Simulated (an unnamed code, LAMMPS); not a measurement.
# An extra electron or hole in glassy 63SiO2-22Al2O3-15ZnO (mol %) (89 atoms), part 2 of 4

Does an extra electron or hole in glassy 63SiO2-22Al2O3-15ZnO (mol %) (89 atoms) stay spread out, or do the atoms trap it?

unnamed code; Kohn-Sham DFT, RPBE, PAW (set soft_2), plane waves.

The cell: 17 Si, 12 Al, 4 Zn and 56 O. The quench rate of 20 K/ps is many orders above laboratory rates. The network of bonds at the start is that of the classical potential that made the cell. Sampling is at Γ alone, for a cell whose shortest periodic width is 10 Å.

So far. Step 2 (Single point at the start): The r.m.s. force at the start is 0.89 eV/Å. Step 3 (Relaxation): The relaxation converged after 23 steps, 4.75 eV below its start, with a largest force component of 0.034 eV/Å.

**4. Single point at the relaxed geometry**

The electronic structure is read at the final geometry, in a run of its own.

input.yaml

```yaml
crystal:
  lattice:
    - [10.30616, 0.0, 0.0]
    - [0.0, 10.30616, 0.0]
    - [0.0, 0.0, 10.30616]
  atoms:
    - { symbol: Si, position: [0.55284, 0.50056, 0.40734] }
    - { symbol: Si, position: [0.3252, 0.32604, 0.36576] }
    - { symbol: Si, position: [0.51757, 0.80279, 0.02399] }
    - { symbol: Si, position: [0.33415, 0.29338, 0.06235] }
    - { symbol: Si, position: [0.94981, 0.27887, 0.72961] }
    - { symbol: Si, position: [0.24914, 0.77317, 0.46165] }
    [... 77 atom lines left out ...]
    - { symbol: O, position: [0.84874, 0.31727, 0.10168] }
    - { symbol: O, position: [0.41083, 0.69906, 0.98936] }
    - { symbol: O, position: [0.77445, 0.15663, 0.29868] }
    - { symbol: O, position: [0.87195, 0.27279, 0.59866] }
    - { symbol: O, position: [0.92524, 0.88881, 0.25156] }
    - { symbol: O, position: [0.19331, 0.26726, 0.98588] }
kpoints:
  mp_grid: { grid: [1, 1, 1] }
hamiltonian:
  xc: rpbe
scf:
  occupations: { method: fixed }
output:
  forces: true
  stress: true
  populations: true
  dos:
    method: { smearing: { sigma: 0.15 } }
    de: 0.1
    projected: { site_lists: { Al: [Al], O: [O], Si: [Si], Zn: [Zn] } }
  eigenvalues: true
  write_density: true
  write_potential: true
  volumetric_format: npy
```

The run is started by

```console
$ dft run input.yaml --threads 4 --pin off --max-ram 12288MiB --backend cpu --events-out ev --progress --plain --runs-dir out
```

Numbers of over 12 decimals in the logs are rounded to 6 here.

The program printed:

```text
[...]
Crystal: 89 atoms, lattice volume = 1094.689 Å³
Basis set: ecut = 420 eV, 21367 PW (Γ), exchange–correlation on 144×144×144 points (8 copies of the dense FFT grid, shifted against one another)
Bands: 333, of which v1, the nominal top of the filled ones, is band 244 counted from 1 (243 counted from 0)
Symmetry: 1 space group operations
[...]
k-points: 1
[...]
SCF iter   1: F=—  HF=-62610.938440 eV  |F-HF|=—  |Δ(HF+E_count)|=         —  Δρ=4.91e-3  dr2=2.96e-1  ethr=1.77e-3  ⟨swp⟩=5.0  Hψ=1210  notcnv=0  defer=87
[...]
SCF iter  10: F=-62610.895577 eV  HF=-62610.895577 eV  |F-HF|=1.40e-8  |Δ(HF+E_count)|=   5.77e-8  Δρ=1.70e-6  dr2=3.00e-8  ethr=2.05e-11  ⟨swp⟩=21.0  Hψ=3243  notcnv=0
SCF 1 converged in 10 iterations: F = -62610.895577 eV  dr2 = 3.00e-8
[...]
SCF converged after 10 iterations
Free energy (F): -62610.895577 eV
[...]
Internal energy: -62610.895577 eV  (E = F + TS)
E sigma→0 (E₀):  -62610.895577 eV
Fermi energy:    4.129307 eV
[...]
--- Forces (eV/Å), atoms counted from 1 ---
  atom   1  Si     0.00514670    -0.02600948    -0.01343175
  atom   2  Si     0.00199240    -0.00077065     0.00210896
  atom   3  Si    -0.00012993     0.00360192     0.00550684
  atom   4  Si     0.00706719    -0.00342362    -0.00817424
  atom   5  Si     0.01558943    -0.00847848    -0.00538519
  atom   6  Si     0.00665638    -0.00829388     0.00029476
  atom   7  Si    -0.00692216    -0.00128506    -0.01802927
  atom   8  Si    -0.00141742     0.01130929    -0.00657929
  atom   9  Si    -0.01187261     0.00561085    -0.01636779
  atom  10  Si    -0.00022740     0.00049520     0.01533181
  atom  11  Si    -0.00553630     0.01003347     0.03058197
  atom  12  Si    -0.00308423     0.00859229     0.01589343
  atom  13  Si     0.01682144    -0.01222894     0.00222152
  atom  14  Si    -0.01150767     0.00220585     0.02033328
[...]
atom  88  O      0.00010404    -0.00946913     0.00584851
  atom  89  O      0.00142045     0.00010847    -0.00297825
  max |Σ_I F_I| component: 4.97e-5 eV/Å
--- Stress (GPa, compression-positive) ---
        3.091328      -0.429957       0.348462
       -0.429946       4.127620       0.111952
        0.348460       0.111950       8.574721
  P = ⅓ Tr σ = 5.2646 GPa (52.646 kbar)
--- Band table (eV) ---
[...]
--- Löwdin populations: 89 sites ---
  site symbol       q [e]
     0     Si      2.2455
     1     Si      2.2386
     2     Si      2.2382
[...]
88      O      6.8806
  spilling = 0.011083 (of n_electrons = 488.000000)
```

Elapsed: 25 s, on 4 threads of Intel Xeon at 2.80GHz (Skylake/Cascade Lake), shared host; peak memory 1.4 GiB; 75 s of CPU time.

Read from the output:

```
free energy                                      : -62610.8956 eV
free energy per atom                             : -703.4932 eV/atom
SCF cycles                                       : 10
pressure                                         : 5.265 GPa
r.m.s. force component                           : 0.00916 eV/Å
longest force                                    : 0.05082 eV/Å
Fermi energy                                     : 4.129 eV
gap (highest filled to lowest empty level) : 3.623 eV
spilling of the projection                       : 0.01108
```

Löwdin charges by element and coordination (they lack the spilled electrons, 0.061 e an atom on average):

```csv
element,coordination,atoms,mean charge (e),spread,least,most
Al,all,12,1.38,0.0314,1.33,1.43
Al,4,8,1.40,0.016,1.37,1.43
Al,5,4,1.34,0.0156,1.33,1.37
O,all,56,-0.836,0.0508,-0.988,-0.747
O,2,31,-0.820,0.0382,-0.942,-0.761
O,3,25,-0.856,0.0568,-0.988,-0.747
Si,all,17,1.74,0.0356,1.67,1.80
Zn,all,4,1.54,0.0073,1.53,1.55
Zn,4,3,1.53,0.0053,1.53,1.54
Zn,5,1,1.55,0,1.55,1.55
```

Density of states as counts of states in windows of 1 eV (from the Fermi level), total and the larger projections:

```csv
from (eV),to (eV),total,O p,Zn d,Si p,O s
-18,-17,41.5,0.4,0.1,4.5,33.1
-17,-16,8.0,0.1,0.0,0.9,6.4
-16,-15,1.9,0.0,0.0,0.0,1.5
-15,-10,0.0,0.0,0.0,0.0,0.0
-10,-9,2.1,1.4,0.0,0.1,0.1
-9,-8,8.2,5.5,0.0,0.4,0.4
-8,-7,17.5,12.0,0.3,0.9,0.8
-7,-6,23.0,15.6,2.1,1.9,0.6
-6,-5,55.0,31.1,15.2,3.9,0.9
-5,-4,54.8,33.4,13.4,3.4,1.1
-4,-3,49.3,38.7,4.2,2.1,1.2
-3,-2,61.2,54.0,2.3,1.5,1.0
-2,-1,66.7,61.9,1.4,0.9,0.6
-1,0,37.1,35.0,0.6,0.3,0.2
0,1,1.0,1.0,0.0,0.0,0.0
1,3,0.0,0.0,0.0,0.0,0.0
3,4,2.0,0.1,0.0,0.0,0.5
4,5,2.0,0.4,0.0,0.1,0.3
```

With fixed occupations the program's Fermi level is the highest filled level; weight inside the gap is the broadening of levels at its edges.

Between -21 and -18 eV lie 61 more states.

The levels nearest the highest filled one (over half full), pooled over k-points and spins:

```csv
level less the highest filled one (eV),occupation
-0.271,2
-0.204,2
-0.192,2
-0.157,2
-0.137,2
0,2
3.62,0
4.58,0
5.24,0
5.37,0
5.80,0
6.17,0
```

Electrostatic potential energy in the bc plane at fractional x = 0.051, with atoms of Si and Al and Zn and O within 0.2 Å of it. With pseudopotentials it is smooth inside the atoms' cores, unlike the true potential.

Ten even steps from '_' (-35 eV) to '@' (11 eV), each cell a mean:
```
::##@@@@@@@@@@@@@@@@@@@@@@@@@@@@@@%%####%%@@@@@@@@@@@@++..
==##%%@@@@@@@@@@@@@@@@@@@@@@@@@@@@@@@@@@@@@@@@@@@@@@@@##--
##%%%%@@@@@@@@@@@@@@@@@@@@@@@@@@@@@@@@@@@@@@@@@@@@@@%%%%##
%%%%@@@@@@@@@@@@@@@@@@@@@@@@@@@@@@@@@@@@@@@@@@@@@@%%%%####
%%%%@@@@@@@@@@%%%%@@@@@@@@@@@@@@@@@@@@@@@@@@@@@@@@%%%%####
::##@@@@@@@@%%++++##@@@@@@@@@@@@%%++==##@@@@@@@@@@@@%%==..
__++@@@@@@@@##----**%%@@@@@@@@@@==____::%%@@@@@@@@@@##..__
--%%@@@@@@@@%%##**%%@@@@@@@@@@@@++____--@@@@@@@@@@@@%%++..
##%%@@@@@@@@@@@@@@@@@@@@@@@@@@@@@@##**%%@@@@@@@@@@%%##****
++##%%@@@@@@@@@@@@@@@@@@@@@@@@@@@@@@@@@@@@@@@@@@%%##++++++
++**%%@@@@@@@@@@@@@@@@@@@@@@@@@@@@@@@@@@@@@@@@@@%%**++**##
++****##@@@@@@@@@@@@@@@@@@@@@@@@@@@@@@@@@@@@@@@@%%##++++++
##==____++@@@@@@@@@@@@@@@@@@@@@@@@@@@@@@@@@@@@@@@@%%##****
%%==____==%%@@@@@@@@@@@@@@%%######%%@@@@@@@@@@@@@@@@@@%%%%
@@%%++==**##%%@@@@@@@@@@@@##**++++**%%@@@@@@@@@@@@@@@@@@@@
@@%%##++++****++**@@@@@@%%##++++++**%%@@@@@@@@@@@@@@@@@@@@
@@%%##******::____**@@@@@@%%**++++##%%@@@@@@@@@@@@@@@@@@@@
%%%%%%%%%%##::____++@@@@@@%%%%####%%@@@@@@@@@@@@@@@@%%%%%%
##%%@@@@@@@@##==++%%%%%%@@%%++::++%%@@@@@@@@@@@@@@##**++**
++%%@@@@@@@@@@%%**==--++####..__..######%%@@@@@@%%++****++
++##@@@@@@@@@@##--____..++%%++::==++----++%%%%%%##++**##**
**%%@@@@@@@@@@##::____..++%%%%%%**..____..**%%%%%%**++++++
%%@@@@@@@@@@@@%%++::::--##%%@@%%**..____..**%%@@@@%%##**##
**%%@@@@@@@@@@@@%%######%%@@@@@@##++::::==##@@@@@@@@@@%%**
```
Columns run along b (10.3 Å; values clipped at the 3rd and 97th percentile), rows up along c (10.3 Å). Atoms in or near the plane, at fractional coordinates: Si at (0.65, 0.07), Al at (0.94, 0.14), Zn at (0.34, 0.11), O at (0.98, 0.72), O at (0.62, 0.70), O at (0.26, 0.28).

Valence density in the bc plane at fractional x = 0.051, with atoms of Si and Al and Zn and O within 0.2 Å of it. It is the smooth field of the valence electrons, not physical close to the nuclei.

Values in e/Å³, 13 rows by 16 columns, each cell a mean:
```
 2  0  0  0  0  0  0  0  0  0  0  0  0  0  0  2
 0  0  0  0  0  0  0  0  0  0  0  0  0  0  0  1
 1  0  0  0  1  0  0  0  0  0  0  0  0  0  0  1
 3  0  0  1  2  1  0  0  0  4  4  0  0  0  1  5
 1  0  0  0  0  0  0  0  0  2  2  0  0  0  0  1
 0  0  0  0  0  0  0  0  0  0  0  0  0  0  0  0
 1  3  1  0  0  0  0  0  0  0  0  0  0  0  0  0
 1  3  2  0  0  0  0  1  0  0  0  0  0  0  0  0
 0  0  0  1  2  0  0  0  0  0  0  0  0  0  0  0
 0  0  0  3  5  1  0  0  1  0  0  0  0  0  0  0
 0  0  0  0  1  1  1  1  4  1  0  0  0  0  0  0
 0  0  0  0  1 18  4  0  1  1  0  0  1  1  0  0
 1  0  0  0  0  1  0  0  0  0  0  0  0  0  0  1
```
Columns run along b (10.3 Å), rows up along c (10.3 Å). Atoms in or near the plane, at fractional coordinates: Si at (0.65, 0.07), Al at (0.94, 0.14), Zn at (0.34, 0.11), O at (0.98, 0.72), O at (0.62, 0.70), O at (0.26, 0.28).

Filled and empty levels are parted by 3.62 eV (at Γ alone); a semilocal functional tends to put such gaps too low. In a disordered cell it changes from sample to sample, and tail or defect levels can set it. Mean Löwdin charges: Al +1.38, O -0.84, Si +1.74, Zn +1.54 e (they miss 1.1 % of the electrons, so they add up to more than the cell's charge).

**5. An extra electron, atoms held**

The electron count changes by one with the atoms held: a vertical process, on a uniform background, with spin and a narrow Fermi–Dirac smearing. Its energy against the neutral cell hangs on the program's zero of potential.

input.yaml, the sections that differ from step 4:

```yaml
crystal:
  lattice:
    - [10.30616, 0.0, 0.0]
    - [0.0, 10.30616, 0.0]
    - [0.0, 0.0, 10.30616]
  atoms:
    [... the 89 atom lines of step 4 ...]
total_charge: -1
scf:
  occupations: { method: fermi_dirac, width: 0.01 }
  lower_state_search: "off"
magnetization:
  spin_polarized: true
  initial_magnetization: 1
# kpoints, hamiltonian, output: as in step 4
```

The program printed:

```text
[...]
Crystal: 89 atoms, lattice volume = 1094.689 Å³
Basis set: ecut = 420 eV, 21367 PW (Γ), exchange–correlation on 144×144×144 points (8 copies of the dense FFT grid, shifted against one another)
Bands: 334, of which v1, the nominal top of the filled ones, is band 245 counted from 1 (244 counted from 0)
Symmetry: 1 space group operations
[...]
k-points: 1
[...]
Starting moments: Σ|m| = 1 μB on 89 of 89 sites
[...]
SCF iter   1: F=—  HF=-62648.476650 eV  |F-HF|=—  |Δ(HF+E_count)|=         —  Δρ=6.13e-2 (↑6.04e-2 ↓6.13e-2)  dr2=1.59e2  dr2_m=5.32e-2  M=1.000 μB ∫|m|=1.022 μB  β_m=1.00  ethr=3.10e-3  ⟨swp⟩=6.0  Hψ=2964  notcnv=0  defer=51
[...]
spin=Collinear: Resta preconditioning applied to the charge; magnetization (m = ρ↑ − ρ↓) channel mixes plain (no charge-response kernel on spin).
SCF iter   2: F=—  HF=-62612.463565 eV  |F-HF|=—  |Δ(HF+E_count)|=         —  Δρ=3.00e-2 (↑2.97e-2 ↓3.00e-2)  dr2=4.16e1  dr2_m=3.11e-3  M=1.000 μB ∫|m|=1.077 μB  β_m=0.30  ethr=3.10e-3  ⟨swp⟩=3.0  Hψ=1268  notcnv=0  defer=171
[...]
SCF iter   8: F=—  HF=-62603.126458 eV  |F-HF|=—  |Δ(HF+E_count)|=   3.60e-3  Δρ=4.07e-4 (↑4.07e-4 ↓3.90e-4)  dr2=2.33e-3  dr2_m=9.70e-4  M=0.995 μB ∫|m|=1.092 μB  β_m=0.30  ethr=1.65e-6  ⟨swp⟩=2.5  Hψ=858  notcnv=0  defer=170
[...]
spin-set hold released at iteration 8 (site moments contracting): the magnetisation degrees of freedom join the quasi-Newton model from the next iteration; the mixer history was flushed
SCF iter   9: F=—  HF=-62603.129345 eV  |F-HF|=—  |Δ(HF+E_count)|=   2.89e-3  Δρ=3.20e-4 (↑3.20e-4 ↓2.93e-4)  dr2=1.41e-3  dr2_m=5.87e-4  M=0.995 μB ∫|m|=1.094 μB  β_m=0.65  ethr=4.77e-7  ⟨swp⟩=2.0  Hψ=766  notcnv=0  defer=170
SCF iter  10: F=—  HF=-62603.134366 eV  |F-HF|=—  |Δ(HF+E_count)|=   5.02e-3  Δρ=8.15e-5 (↑8.15e-5 ↓5.60e-5)  dr2=1.49e-4  dr2_m=1.93e-5  M=0.994 μB ∫|m|=1.099 μB  β_m=0.78  ethr=2.89e-7  ⟨swp⟩=3.0  Hψ=1002  notcnv=0  defer=170
[...]
SCF iter  15: F=-62603.137054 eV  HF=-62603.137054 eV  |F-HF|=2.98e-8  |Δ(HF+E_count)|=   9.58e-8  Δρ=9.56e-7 (↑9.56e-7 ↓9.45e-7)  dr2=2.75e-8  dr2_m=2.84e-9  M=0.994 μB ∫|m|=1.100 μB  β_m=0.81  ethr=2.04e-11  ⟨swp⟩=19.5  Hψ=6176  notcnv=0
SCF iter  16: F=-62603.137054 eV  HF=-62603.137054 eV  |F-HF|=5.12e-9  |Δ(HF+E_count)|=   4.26e-8  Δρ=7.26e-7 (↑7.26e-7 ↓6.02e-7)  dr2=1.36e-8  dr2_m=4.80e-10  M=0.994 μB ∫|m|=1.100 μB  ethr=5.63e-12  ⟨swp⟩=6.5  Hψ=3716  notcnv=0
SCF 1 converged in 16 iterations: F = -62603.137054 eV  dr2 = 1.36e-8
[...]
SCF converged after 16 iterations
Magnetization: 0.9940 μB (244.9970 up, 244.0030 down)
Absolute magnetization: 1.0899 μB (∫|ρ↑−ρ↓|, with the PAW one-centre terms)
[...]
Per-site moments (μB) at R_I (Å): [(0.000764553, 0.659424), (0.00126491, 0.654446), (0.000774146, 0.649663), (0.00156217, 0.656858), (0.00123254, 0.648194), [...]
Free energy (F): -62603.137054 eV
[...]
Internal energy: -62603.136648 eV  (E = F + TS)
E sigma→0 (E₀):  -62603.136851 eV
Entropy (-TS):   -0.000406 eV (-0.005 meV/atom)
Fermi energy:    7.818191 eV
[...]
Σ components = -62603.137054   (vs F -62603.137054, Δ=0.00e0)
--- Forces (eV/Å), atoms counted from 1 ---
  atom   1  Si    -0.01363365    -0.06915383    -0.08946111
  atom   2  Si    -0.09337444    -0.19293866    -0.09704679
  atom   3  Si    -0.05752211     0.18255051     0.18685888
  atom   4  Si    -0.08618104    -0.24516657    -0.10287641
[...]
atom  89  O      0.21958942    -0.07678916    -0.17001944
  max |Σ_I F_I| component: 1.47e-4 eV/Å
--- Stress (GPa, compression-positive) ---
        3.745022      -0.376960       0.247709
       -0.376950       4.670209       0.099881
        0.247708       0.099879       8.896813
  P = ⅓ Tr σ = 5.7707 GPa (57.707 kbar)
--- Band table (eV) ---
[...]
--- Löwdin populations: 89 sites ---
  site symbol       q [e]    m [muB]
     0     Si      2.2550     0.0061
     1     Si      2.2511     0.0110
     2     Si      2.2482     0.0070
[...]
88      O      6.8821     0.0075
  spilling = 0.011153 (of n_electrons = 489.000000)
```

Wall time 50 s (4 threads); peak memory 2.2 GiB; 2.9 min of CPU time.

An extra electron, atoms held: the energy stands 7.76 eV above that of the reference, with a moment of 0.99 μB.

The levels nearest the highest filled one (over half full), pooled over k-points and spins:

```csv
level less the highest filled one (eV),occupation
-3.78,1
-3.75,1
-3.75,1
0,0.997
0.116,0.003
1.01,0
1.21,0
1.68,0
```

Spin density in the bc plane at fractional x = 0.051, with atoms of Si and Al and Zn and O within 0.2 Å of it.

Ten even steps from '0' (-2.57 × 1e-2 e/Å³) to '9' (2.24 × 1e-2 e/Å³), each cell a mean:
```
55555556677766555555555555555
55555555566665555555555555555
55555555555555555555555555555
55555555555555555555555555555
55555555555555555555555555555
55555555555555555555555555555
65555555555555555665555555556
55555555555555555555555555555
55555555555555555555555555555
55555555555555555555555555555
55555555555555555555555555555
55555555555555555555555555555
55555555555555555555555555555
55675555555555555555555555555
55555555555555555555555555555
55555555555555555555555555555
56665555555555555555555555555
66665579755555555555555555555
66555556555555555555555555555
55555555555655775555555555555
55555566632565665555555555555
55555567720576555555555555555
55555567877887555555555555555
55555566789986655555555555555
```
Columns run along b (10.3 Å), rows up along c (10.3 Å). Atoms in or near the plane, at fractional coordinates: Si at (0.65, 0.07), Al at (0.94, 0.14), Zn at (0.34, 0.11), O at (0.98, 0.72), O at (0.62, 0.70), O at (0.26, 0.28).

[end of part 2 of 4]

[Logs are printed without paths, hosts, clocks, repeated set-up lines and the standing remarks that a program may print on its own settings, such as how far it seeks lower states.]

[Hosts, paths, dates, database ids (printed as entryN), source tags and the programs' standing remarks are cut or masked in the printed files.]
